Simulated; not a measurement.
# Screened interactions in ReCl3 (honeycomb trihalide sheet)

Wanted: the parameters of a Hubbard-Kanamori model for ReCl3 (honeycomb trihalide sheet).

Program: an electronic-structure code. Level of theory: non-magnetic LDA, then constrained RPA, plane waves, PAW. Results are calculated unless marked as measured.

## 1. Set-up

The cell holds 8 atoms: 2 Re and 6 Cl. Its edges and angles: a = 5.526 Å, b = 5.526 Å, c = 29.523 Å, α = 90.0°, β = 90.0°, γ = 120.0°. Vacuum lies along c.

The structure was relaxed with LDA. The structure was generated from a model, not taken from a measurement. The runs that relaxed it are not among those shown. The program's search for lower electronic states was switched off, so nothing shows that the state found is the lowest. Spin-orbit coupling is left out unless a step names it. The default PAW set here is soft_2. Its files were made with PBE. The Coulomb interaction is cut off across the vacuum.

## 2. LDA bands and orbital weights

This step: DFT, LDA, plane waves, PAW.

The input, input.yaml:

```yaml
crystal:
  lattice:
    - [4.5116456, -2.2558228, -2.2558228]
    - [-2.2558228, 4.5116456, -2.2558228]
    - [17.04522747, 17.04522747, 17.04522747]
  atoms:
    - { symbol: Re, position: [0.3333333333, 0.6666666667, 0.3194369174] }
    - { symbol: Re, position: [0.6666666667, 0.3333333333, 0.3194369174] }
    - { symbol: Cl, position: [0.3262222247, 0.0, 0.3681847974] }
    - { symbol: Cl, position: [0.0, 0.3262222247, 0.3681847974] }
    - { symbol: Cl, position: [0.6737777753, 0.6737777753, 0.3681847974] }
    - { symbol: Cl, position: [0.6737777753, 0.0, 0.2706890375] }
    - { symbol: Cl, position: [0.0, 0.6737777753, 0.2706890375] }
    - { symbol: Cl, position: [0.3262222247, 0.3262222247, 0.2706890375] }
  periodic: [true, true, false]
kpoints:
  mp_grid: { grid: [6, 6, 1] }
  band_path:
    path:
      - [0.0, 0.0, 0.0]
      - [0.5, 0.0, 0.0]
      - [0.33333333, 0.33333333, 0.0]
      - [0.0, 0.0, 0.0]
    npoints: 10
hamiltonian:
  xc: lda
scf:
  occupations: { method: gaussian, width: 0.08 }
  n_extra_bands: 24
  max_iter: 150
  lower_state_search: "off"
output:
  eigenvalues: true
  forces: true
  stress: true
  fatbands: true
  write_density: true
  write_potential: true
  elf: true
  volumetric_format: npy
```

On the command line:

```console
$ dft run input.yaml --threads 8 --pin off --max-ram 14745MiB --backend cpu --events-out ev --progress --plain --runs-dir out
```

Numbers of over 12 decimals in the logs are rounded to 6 here.

The log of the run:

```text
scf.n_extra_bands = 24 over 36 filled bands (N_el = 72.0): the run solves 60 bands
Engine: dft, aarch64-unknown-linux-gnu
Pseudopotentials: kind: paw
Pseudopotential: Re, paw, valence charge 15, recommended cutoff 420 eV (normal), Re.paw
Pseudopotential: Cl, paw, valence charge 7, recommended cutoff 420 eV (normal), Cl.paw
Functional definition: SPW92
  exchange = slater_x
  correlation = pw_c
Crystal: 8 atoms, lattice volume = 780.648 Å³
Basis set: ecut = 420 eV, 15237 PW (Γ)
Bands: 60, of which v1, the nominal top of the filled ones, is band 36 counted from 1 (35 counted from 0)
Symmetry: 12 space group operations
Space group: P-31m (ITA 162), of the structure as read, at distance tolerance 9.2e-5 Å
k-points: 7 of 36
Non-local potential: Re, projectors of the file, l = 0: 3, l = 1: 2, l = 2: 2, l = 3: 1
Non-local potential: Cl, projectors of the file, l = 0: 2, l = 1: 2, l = 2: 2
PAW form: soft (Blöchl's): semilocal exchange-correlation on the pseudo side does not see the compensation charge
PAW frozen core: Re, regenerated for the run's functional, and the local potential with it (the file was generated under x = pbe(κ = 0.804, μ = 0.219515), c = pbe(β = 0.066725))
PAW frozen core: Cl, regenerated for the run's functional, and the local potential with it (the file was generated under x = pbe(κ = 0.804, μ = 0.219515), c = pbe(β = 0.066725))
PAW one-centre angular grid: Re, 590 points (default); XC on 64 Gauss nodes
PAW one-centre angular grid: Cl, 110 points (default); XC on 64 Gauss nodes
Initial density: superposition of atomic densities (neutral atoms: chi_scale 0, normalization atom), corrected by the library's trained network
Initial wavefunctions: pseudopotential atomic-orbital guess
Functional: x = slater, c = lda
SCF iter   1: F=—  HF=-27482.868451 eV  |F-HF|=—  |Δ(HF+E_count)|=         —  Δρ=3.96e-3  dr2=1.14e-1  ethr=1.77e-3  ⟨swp⟩=12.3  Hψ=3114  notcnv=0  defer=65
preconditioner: auto → LDOS  [metal: Δε(μ)=0.015 eV  Ē_g=12.696 eV  σ=0.080 eV  W_gap=0.11  n_scr=94 (ndim 8)  ℏωp=9.9 eV  f_vac=0.774  D(μ)=16.21/eV (n_scr^D=96)  β→1.0]
SCF iter   2: F=—  HF=-27482.861163 eV  |F-HF|=—  |Δ(HF+E_count)|=   7.29e-3  Δρ=2.29e-3  dr2=4.96e-2  ethr=1.58e-4  ⟨swp⟩=3.0  Hψ=814  notcnv=0  defer=122
SCF iter   3: F=—  HF=-27482.856015 eV  |F-HF|=—  |Δ(HF+E_count)|=   5.15e-3  Δρ=1.67e-3  dr2=2.83e-2  ethr=6.89e-5  ⟨swp⟩=3.3  Hψ=579  notcnv=0  defer=122
SCF iter   4: F=—  HF=-27482.851769 eV  |F-HF|=—  |Δ(HF+E_count)|=   4.25e-3  Δρ=8.36e-4  dr2=1.06e-2  ethr=3.92e-5  ⟨swp⟩=2.6  Hψ=486  notcnv=0  defer=122
SCF iter   5: F=—  HF=-27482.850377 eV  |F-HF|=—  |Δ(HF+E_count)|=   1.39e-3  Δρ=1.94e-4  dr2=5.49e-4  ethr=1.47e-5  ⟨swp⟩=3.0  Hψ=485  notcnv=0  defer=122
SCF iter   6: F=—  HF=-27482.850368 eV  |F-HF|=—  |Δ(HF+E_count)|=   8.72e-6  Δρ=9.91e-5  dr2=8.19e-5  ethr=7.63e-7  ⟨swp⟩=3.0  Hψ=667  notcnv=0  defer=122
SCF iter   7: F=—  HF=-27482.850390 eV  |F-HF|=—  |Δ(HF+E_count)|=   2.18e-5  Δρ=1.68e-5  dr2=2.07e-6  ethr=1.14e-7  ⟨swp⟩=3.3  Hψ=733  notcnv=0  defer=122
SCF iter   8: F=—  HF=-27482.850394 eV  |F-HF|=—  |Δ(HF+E_count)|=   4.22e-6  Δρ=4.17e-6  dr2=1.50e-7  ethr=2.87e-9  ⟨swp⟩=2.6  Hψ=703  notcnv=0  defer=123
SCF iter   9: F=-27482.850394 eV  HF=-27482.850394 eV  |F-HF|=1.81e-8  |Δ(HF+E_count)|=   4.09e-8  Δρ=9.88e-7  dr2=1.07e-8  ethr=1.39e-10  ⟨swp⟩=38.0  Hψ=5789  notcnv=0
SCF 1 converged in 9 iterations: F = -27482.850394 eV  dr2 = 1.07e-8
  greatest PAW one-centre occupation: 0.999 electrons in one spin orbital (limit 2), on the Re atom at site 1 (counted from 0), in its partial waves of l = 0
NSCF: frozen V_eff on 31 k-points
WARN: The output density's exchange-correlation potential varies sharply where the density is thin. Do not read a vacuum level from v_tot or v_xc, or from such a field of the output density. On a cell that repeats whose density bears no net charge and no dipole along the vacuum's axis use v_es (v_loc + v_h of the components); under efield.dipole_correction with no amplitude use v_es + v_field, which holds any externa [...]
SCF converged after 9 iterations
Free energy (F): -27482.850394 eV
Harris-Foulkes:  -27482.850394 eV  (|F-HF|=1.81e-8)
Internal energy: -27482.796896 eV  (E = F + TS)
E sigma→0 (E₀):  -27482.823645 eV
Entropy (-TS):   -0.053498 eV (-6.687 meV/atom)
Fermi energy:    -4.789517 eV
--- Per-component energies (eV) ---
  E_band       = -1592.157062
  E_kinetic    = 2053.553677
  E_local      = -110385.708944  (includes V_loc(G=0)·N_el)
  E_nonlocal   = 295.348594
  E_hartree    = 54032.210662
  E_xc         = -1433.811703
  E_vxc        = -1333.956106  (∫ρ·V_xc dr)
  E_paw        = -20555.849959  (= ΣΔE_a)
  E_vpaw       = -285.794842  (= ΣTr[D̂ρ^β])
  E_aug_tail   = 0.000451  (compensation charges beyond the density's cutoff)
  E_ewald      = 48509.679223
  E_core_change = 1.781103  (= ΣΔE_core)
  E_smearing   = -0.053498  (= −TS)
  E_closure    = 0.000000  (closes the sum)
  Σ components = -27482.850394   (vs F -27482.850394, Δ=0.00e0)
--- Forces (eV/Å), atoms counted from 1 ---
  atom   1  Re     0.00000000     0.00000000    -0.00000000
  atom   2  Re    -0.00000000     0.00000000     0.00000000
  atom   3  Cl    -0.01442451    -0.00785136    -0.00785136
  atom   4  Cl    -0.00785136    -0.01442451    -0.00785136
  atom   5  Cl    -0.00785136    -0.00785136    -0.01442451
  atom   6  Cl     0.01442451     0.00785136     0.00785136
  atom   7  Cl     0.00785136     0.01442451     0.00785136
  atom   8  Cl     0.00785136     0.00785136     0.01442451
  max |Σ_I F_I| component: 1.73e-17 eV/Å
--- 2D stress c σ (N/m, compression-positive) ---
        0.011703      -0.005851      -0.005851
       -0.005851       0.011703      -0.005851
       -0.005851      -0.005851       0.011703
  P = ½ c Tr σ = 0.0176 N/m
--- Band table (eV; the first three rows and the last of 7) ---
  k-point 0: bands = [... 32 lower, -5.8862, -5.8303, -5.8303, -5.1151, -4.8296, -4.8296, -2.8343, -2.8343, ... 20 higher]
  k-point 1: bands = [... 32 lower, -6.0098, -5.8457, -5.7289, -4.8980, -4.8243, -4.7928, -3.1156, -3.0320, ... 20 higher]
  k-point 2: bands = [... 32 lower, -6.3754, -6.1253, -5.6781, -4.8607, -4.7733, -4.4363, -3.2883, -3.0641, ... 20 higher]
  k-point 6: bands = [... 32 lower, -6.4840, -6.4840, -6.4236, -4.6567, -4.4136, -4.4136, -2.6709, -2.5683, ... 20 higher]
  ° read free of the cell's end (the report's vacuum.weakly_bound_levels)
```

Run time: 17 s. Hardware: 8 threads of Arm Neoverse V2, shared host; peak memory 2.1 GiB.

The electronic bands at the labelled points (eV, zero at the Fermi level):

| point | band 33 | band 34 | band 35 | band 36 | band 37 | band 38 | band 39 | band 40 |
| --- | --- | --- | --- | --- | --- | --- | --- | --- |
| Γ | -1.10 | -1.04 | -1.04 | -0.33 | -0.04 | -0.04 | 1.96 | 1.96 |
| halfway | -1.37 | -1.18 | -0.89 | -0.04 | -0.04 | 0.17 | 1.61 | 1.61 |
| M | -1.93 | -1.50 | -0.91 | -0.12 | 0.06 | 0.52 | 1.41 | 2.27 |
| halfway | -1.85 | -1.61 | -1.23 | 0.00 | 0.23 | 0.47 | 1.65 | 2.25 |
| K | -1.69 | -1.69 | -1.63 | 0.13 | 0.38 | 0.38 | 2.12 | 2.22 |
| halfway | -1.31 | -1.30 | -1.08 | -0.01 | 0.12 | 0.18 | 1.49 | 1.75 |
| Γ | -1.10 | -1.04 | -1.04 | -0.33 | -0.04 | -0.04 | 1.96 | 1.96 |

Of the projections kept (Re 5d, Cl 3p), the largest for each band there; the rest of the weight can lie on other orbitals:

| point | band 33 | band 34 | band 35 | band 36 | band 37 | band 38 | band 39 | band 40 |
| --- | --- | --- | --- | --- | --- | --- | --- | --- |
| Γ | Re 5d 0.69 | Re 5d 0.78 | Re 5d 0.78 | Re 5d 0.88 | Re 5d 0.72 | Re 5d 0.72 | Re 5d 0.52 | Re 5d 0.52 |
| M | Re 5d 0.68 | Re 5d 0.81 | Re 5d 0.56 | Re 5d 0.83 | Re 5d 0.78 | Re 5d 0.79 | Re 5d 0.57 | Re 5d 0.56 |
| K | Re 5d 0.66 | Re 5d 0.66 | Re 5d 0.66 | Re 5d 0.90 | Re 5d 0.75 | Re 5d 0.75 | Re 5d 0.55 | Re 5d 0.55 |
| Γ | Re 5d 0.69 | Re 5d 0.78 | Re 5d 0.78 | Re 5d 0.88 | Re 5d 0.72 | Re 5d 0.72 | Re 5d 0.52 | Re 5d 0.52 |

Electrostatic potential energy in the ca plane at fractional y = 0.326, with atoms of Re and Cl within 0.2 Å of it. With pseudopotentials it is smooth inside the atoms' cores, unlike the true potential.

Values in eV, 8 rows by 16 columns, each cell a mean:
```
  0   0   0   0   0   0  -1  -2  -5 -17 -44  -6   0   0   0   0
  0   0   0   0   0   0  -1  -4 -30 -29  -8  -1   0   0   0   0
  0   0   0   0   0   0  -1  -6 -50 -47  -5   0   0   0   0   0
  0   0   0   0   0   0  -1  -7 -36 -31  -4  -1   0   0   0   0
  0   0   0   0   0   0  -8 -41 -14  -5  -2   0   0   0   0   0
  0   0   0   0   0   0 -13 -54 -16  -2  -1  -1   0   0   0   0
  0   0   0   0   0   0  -3 -18  -5  -5 -14  -2   0   0   0   0
  0   0   0   0   0   0  -1  -2  -2 -19 -51  -9   0   0   0   0
```
Columns run along c (16.0 Å, from fractional 0.02 to 0.57 of the cell; values clipped at the 3rd and 97th percentile), rows up along a (5.5 Å). Atoms in or near the plane, at fractional coordinates: Re at (0.32, 0.67), Cl at (0.37, 0.00), Cl at (0.27, 0.33).

Valence density in the ca plane at fractional y = 0.326, with atoms of Re and Cl within 0.2 Å of it. It is the smooth field of the valence electrons, not physical close to the nuclei.

Ten steps, logarithmic in the rise over the least value, from '0' (0.0 e/Å³) to '9' (6.7 e/Å³), each cell a mean:
```
00000000000000000001112224676664100000000000
00000000000000000011223344566653100000000000
00000000000000000011234676555431000000000000
00000000000000000011236898643210000000000000
00000000000000000001247999853110000000000000
00000000000000000011247999842110000000000000
00000000000000000012345788642110000000000000
00000000000000000135555555432110000000000000
00000000000000001356776433221110000000000000
00000000000000001366466432111100000000000000
00000000000000001356566422111110000000000000
00000000000000001246665322233321000000000000
00000000000000000124443222455542000000000000
00000000000000000012222223566653100000000000
00000000000000000001111124664664100000000000
```
Columns run along c (16.0 Å, from fractional 0.02 to 0.57 of the cell), rows up along a (5.5 Å). Atoms in or near the plane, at fractional coordinates: Re at (0.32, 0.67), Cl at (0.37, 0.00), Cl at (0.27, 0.33).

## 3. Constrained RPA: Re t2g, bands v4 to c2, 6×6×1 mesh, medium accuracy

Constrained RPA screens the interaction with every transition except those inside the target bands, which a later many-body model would treat itself.

This step: constrained RPA on LDA, plane waves, PAW.

input.yaml, the sections that differ from step 2:

```yaml
kpoints:
  mp_grid: { grid: [6, 6, 1] }
output:
  crpa:
    kmesh: [6, 6, 1]
    target_bands: [v4, c2]
    projections: [{ species: Re, l: d, shell: 5, orbitals: [dxz, dyz, dxy] }]
  local_orbitals:
    kmesh: [12, 12, 1]
    orbitals: [{ species: Re, l: d, shell: 5, orbitals: [dxz, dyz, dxy] }]
    window: { bands: [v4, c2] }
    seedname: lo
# crystal, hamiltonian, scf: as in step 2
```

The log of the run:

```text
[...]
Crystal: 8 atoms, lattice volume = 780.648 Å³
Basis set: ecut = 420 eV, 15237 PW (Γ)
Bands: 60, of which v1, the nominal top of the filled ones, is band 36 counted from 1 (35 counted from 0)
Symmetry: 12 space group operations
[...]
k-points: 7 of 36
[...]
SCF iter   1: F=—  HF=-27482.868473 eV  |F-HF|=—  |Δ(HF+E_count)|=         —  Δρ=3.96e-3  dr2=1.14e-1  ethr=1.77e-3  ⟨swp⟩=12.3  Hψ=3114  notcnv=0  defer=65
[...]
SCF iter   9: F=-27482.850394 eV  HF=-27482.850394 eV  |F-HF|=2.18e-8  |Δ(HF+E_count)|=   4.51e-8  Δρ=1.08e-6  dr2=1.10e-8  ethr=1.39e-10  ⟨swp⟩=27.1  Hψ=3441  notcnv=0
SCF 1 converged in 9 iterations: F = -27482.850394 eV  dr2 = 1.10e-8
[...]
NSCF: frozen V_eff on 22 k-points
[...]
cRPA screening: q 1/36
cRPA screening: q 2/36
cRPA screening: q 6/36 (q-point 3)
cRPA screening: q 10/36 (q-point 4)
cRPA screening: q 12/36 (q-point 8)
cRPA screening: q 14/36 (q-point 9)
cRPA screening: q 18/36 (q-point 10)
cRPA screening: q 22/36 (q-point 11)
cRPA screening: q 26/36 (q-point 12)
cRPA screening: q 28/36 (q-point 15)
cRPA screening: q 30/36 (q-point 16)
cRPA screening: q 34/36 (q-point 17)
cRPA screening: q 36/36 (q-point 22)
SCF converged after 9 iterations
Free energy (F): -27482.850394 eV
[...]
Internal energy: -27482.796896 eV  (E = F + TS)
E sigma→0 (E₀):  -27482.823645 eV
Entropy (-TS):   -0.053498 eV (-6.687 meV/atom)
Fermi energy:    -4.789519 eV
[...]
--- Band table (eV; the first three rows and the last of 7) ---
  k-point 0: bands = [... 32 lower, -5.8862, -5.8303, -5.8303, -5.1151, -4.8296, -4.8296, -2.8343, -2.8343, ... 20 higher]
  k-point 1: bands = [... 32 lower, -6.0098, -5.8457, -5.7289, -4.8980, -4.8243, -4.7928, -3.1156, -3.0320, ... 20 higher]
  k-point 2: bands = [... 32 lower, -6.3754, -6.1253, -5.6781, -4.8607, -4.7733, -4.4363, -3.2883, -3.0641, ... 20 higher]
  k-point 6: bands = [... 32 lower, -6.4840, -6.4840, -6.4236, -4.6567, -4.4136, -4.4136, -2.6709, -2.5683, ... 20 higher]
  the weakly bound empty levels are not read free of the cell's end (no_gap_told)
--- cRPA (band scheme, projected local orbitals): target bands 33..38 (1-based), 6 Wannier function(s), 6×6×1 mesh, 76 bands' worth read of 81 solved, ecut_chi 136.0 eV, v(q+G=0) probe_charge, pair densities all_electron ---
  χ-basis size per q: N_G = 2781..2827
  window electrons = 8.0000, filled by tetrahedron_uncorrected; constrained ε̄⁻¹(q = 0, 0) head = 0.713873; min gauge Gram eig = 0.5551
  Kanamori averages over each shell's own Wannier functions (sites counted from 0, functions from 1):
  Each shell's averages of U are screened by what lies outside the whole window alone: parameters of one model of all the shells.
    Site 0, 5D, 3 of 5 d orbitals (Wannier functions 1, 2, 3; wannier90's mr 2, 3, 5):
      screened: U = 3.4942 eV, U' = 2.9258 eV, J = 0.2424 eV
      screened, to within: U = 1.1e-2 eV, U' = 1.1e-2 eV, J = 4.0e-4 eV
      bare: V = 10.1522 eV, V' = 9.3200 eV, J = 0.3513 eV
    Site 1, 5D, 3 of 5 d orbitals (Wannier functions 4, 5, 6; wannier90's mr 2, 3, 5):
      screened: U = 3.4942 eV, U' = 2.9258 eV, J = 0.2424 eV
      screened, to within: U = 1.1e-2 eV, U' = 1.1e-2 eV, J = 4.0e-4 eV
      bare: V = 10.1522 eV, V' = 9.3200 eV, J = 0.3513 eV
  Hermiticity witness max|P − P†| over intra, direct and exchange elements: 7.99e-15 eV (screened), 2.74e-17 eV (bare)
  Reality witness max|Im| over intra, direct and exchange elements: 1.43e-16 eV (screened), 3.15e-16 eV (bare)
```

Wall time 10 min (8 threads); peak memory 6.8 GiB; 77 min of CPU time.

This step gave:

* U: 3.494 eV
* U prime (inter-orbital): 2.926 eV
* J: 0.2424 eV
* bare V: 10.15 eV
* bare J: 0.3513 eV
* stated bound on U: 0.01080 eV
* U over bare V: 0.3442
* electrons in the window: 8.000
* head of the constrained inverse dielectric matrix: 0.7139
* least eigenvalue of the projection's overlap: 0.5551
* target functions: 6
* bands in the sums: 76
* r.m.s. miss of the model bands: 2.52e-5 eV
* width of the target bands: 2.455 eV
* weight of the projected orbitals in the window: 0.7374

On the Re t2g shell, screening brings the on-site interaction from 10.2 eV down to U = 3.49 eV.

Kanamori averages over each shell's functions. Crpa shells, by row:

| site | element | shell | orbitals | U (eV) | U' (eV) | J (eV) | bare V (eV) | bare V' (eV) | bare J (eV) | bound on U (eV) |
| --- | --- | --- | --- | --- | --- | --- | --- | --- | --- | --- |
| 1 | Re | 5D | 3 | 3.494 | 2.926 | 0.2424 | 10.15 | 9.32 | 0.3513 | 0.0108 |
| 2 | Re | 5D | 3 | 3.494 | 2.926 | 0.2424 | 10.15 | 9.32 | 0.3513 | 0.0108 |

Density-density elements U_iijj, eV. U matrix, by row:

| orbital | Re1 dxz | Re1 dyz | Re1 dxy | Re2 dxz | Re2 dyz | Re2 dxy |
| --- | --- | --- | --- | --- | --- | --- |
| Re1 dxz | 3.494 | 2.926 | 2.926 | 1.755 | 1.809 | 1.847 |
| Re1 dyz | 2.926 | 3.494 | 2.926 | 1.809 | 1.755 | 1.847 |
| Re1 dxy | 2.926 | 2.926 | 3.494 | 1.847 | 1.847 | 1.965 |
| Re2 dxz | 1.755 | 1.809 | 1.847 | 3.494 | 2.926 | 2.926 |
| Re2 dyz | 1.809 | 1.755 | 1.847 | 2.926 | 3.494 | 2.926 |
| Re2 dxy | 1.847 | 1.847 | 1.965 | 2.926 | 2.926 | 3.494 |

Exchange elements U_ijji, eV. J matrix, by row:

| orbital | Re1 dxz | Re1 dyz | Re1 dxy | Re2 dxz | Re2 dyz | Re2 dxy |
| --- | --- | --- | --- | --- | --- | --- |
| Re1 dxz | - | 0.242 | 0.242 | 0.002 | 0.024 | 0.007 |
| Re1 dyz | 0.242 | - | 0.242 | 0.024 | 0.002 | 0.007 |
| Re1 dxy | 0.242 | 0.242 | - | 0.007 | 0.007 | 0.035 |
| Re2 dxz | 0.002 | 0.024 | 0.007 | - | 0.242 | 0.242 |
| Re2 dyz | 0.024 | 0.002 | 0.007 | 0.242 | - | 0.242 |
| Re2 dxy | 0.007 | 0.007 | 0.035 | 0.242 | 0.242 | - |

Projected local orbitals of the target window. Electronic bands along the path, in eV, zero at the Fermi level; # counts the bands kept:

| point | #1 | #2 | #3 | #4 | #5 | #6 |
| --- | --- | --- | --- | --- | --- | --- |
| Γ | -1.10 | -1.04 | -1.04 | -0.33 | -0.04 | -0.04 |
| halfway | -1.37 | -1.18 | -0.89 | -0.04 | -0.04 | 0.17 |
| M | -1.93 | -1.50 | -0.91 | -0.12 | 0.06 | 0.52 |
| halfway | -1.85 | -1.61 | -1.23 | 0.00 | 0.23 | 0.47 |
| K | -1.69 | -1.69 | -1.63 | 0.13 | 0.38 | 0.38 |
| halfway | -1.31 | -1.30 | -1.08 | -0.01 | 0.12 | 0.18 |
| Γ | -1.10 | -1.04 | -1.04 | -0.33 | -0.04 | -0.04 |

The same for Kohn-Sham, solved directly:

| point | #1 | #2 | #3 | #4 | #5 | #6 |
| --- | --- | --- | --- | --- | --- | --- |
| Γ | -1.10 | -1.04 | -1.04 | -0.33 | -0.04 | -0.04 |
| M | -1.93 | -1.50 | -0.91 | -0.12 | 0.06 | 0.52 |
| K | -1.69 | -1.69 | -1.63 | 0.13 | 0.38 | 0.38 |
| Γ | -1.10 | -1.04 | -1.04 | -0.33 | -0.04 | -0.04 |

The first set of electronic bands as a text plot (rows in eV):

```
    0.5 |               **************
    0.4 |             **              ************
    0.3 |           **             ***         *****
    0.2 |         **            ***     ***       ****
    0.1 |       **    **********    ****   *******    ***
    0.0 |***************        ****              ***************
   -0.1 |     **        ********
   -0.2 |   **                                             *****
   -0.3 |***                                                    *
   -0.4 |
   -0.6 |
   -0.7 |
   -0.8 |
   -0.9 |         ********
   -1.0 |   ******        ******                      *******
   -1.1 |*********              **                  **     ******
   -1.2 |   ****  **              *               **  *****
   -1.3 |       **  **             *                *****
   -1.4 |         **  **            *          *****
   -1.5 |           **  *******      ***     *****
   -1.6 |                      *****    *  *******
   -1.7 |             **            ***********
   -1.8 |               **          ****
   -1.9 |                 **********
         Γ                   M           K                      Γ
```

Onsite levels, by row:

| orbital | level less Fermi level (eV) |
| --- | --- |
| Re1 dxz | -0.6089 |
| Re1 dyz | -0.6089 |
| Re1 dxy | -0.6089 |
| Re2 dxz | -0.6089 |
| Re2 dyz | -0.6089 |
| Re2 dxy | -0.6089 |

Largest distinct elements between sites. Hoppings, by row:

| from | to | cell | distance (Å) | t (eV) |
| --- | --- | --- | --- | --- |
| Re1 dxz | Re2 dxz | -1 0 0 | 3.19 | -0.6956 |
| Re2 dxz | Re1 dxz | 0 0 0 | 3.19 | 0.1879 |
| Re1 dyz | Re2 dyz | -1 -1 0 | 6.38 | -0.106 |
| Re2 dxz | Re1 dyz | 0 0 0 | 3.19 | 0.0796 |
| Re2 dxy | Re2 dxz | 1 0 0 | 5.526 | -0.0579 |
| Re2 dxy | Re1 dyz | 0 -1 0 | 3.19 | -0.0261 |
| Re1 dxy | Re1 dxy | -1 1 0 | 9.571 | -0.0229 |
| Re1 dyz | Re2 dxz | 0 2 0 | 8.441 | 0.0191 |
| Re2 dxy | Re2 dxz | -1 0 0 | 5.526 | -0.0183 |
| Re1 dyz | Re1 dyz | 1 1 0 | 5.526 | 0.0159 |
| Re1 dyz | Re2 dxz | -1 1 0 | 6.38 | -0.014 |
| Re2 dyz | Re1 dxz | -1 -2 0 | 8.441 | -0.013 |

(Part 1 of 2 ends here.)

[Paths, hosts, dates, memory and timing lines, banners, echoed tables and standing remarks are left out of the program output.]

[Logs are printed without paths, hosts, clocks, repeated set-up lines and the standing remarks that a program may print on its own settings, such as how far it seeks lower states.]

[Runs of the session that timed out or met a known fault of the program may be left out.]

[Hosts, paths, dates, database ids (printed as entryN), source tags and the programs' standing remarks are cut or masked in the printed files.]
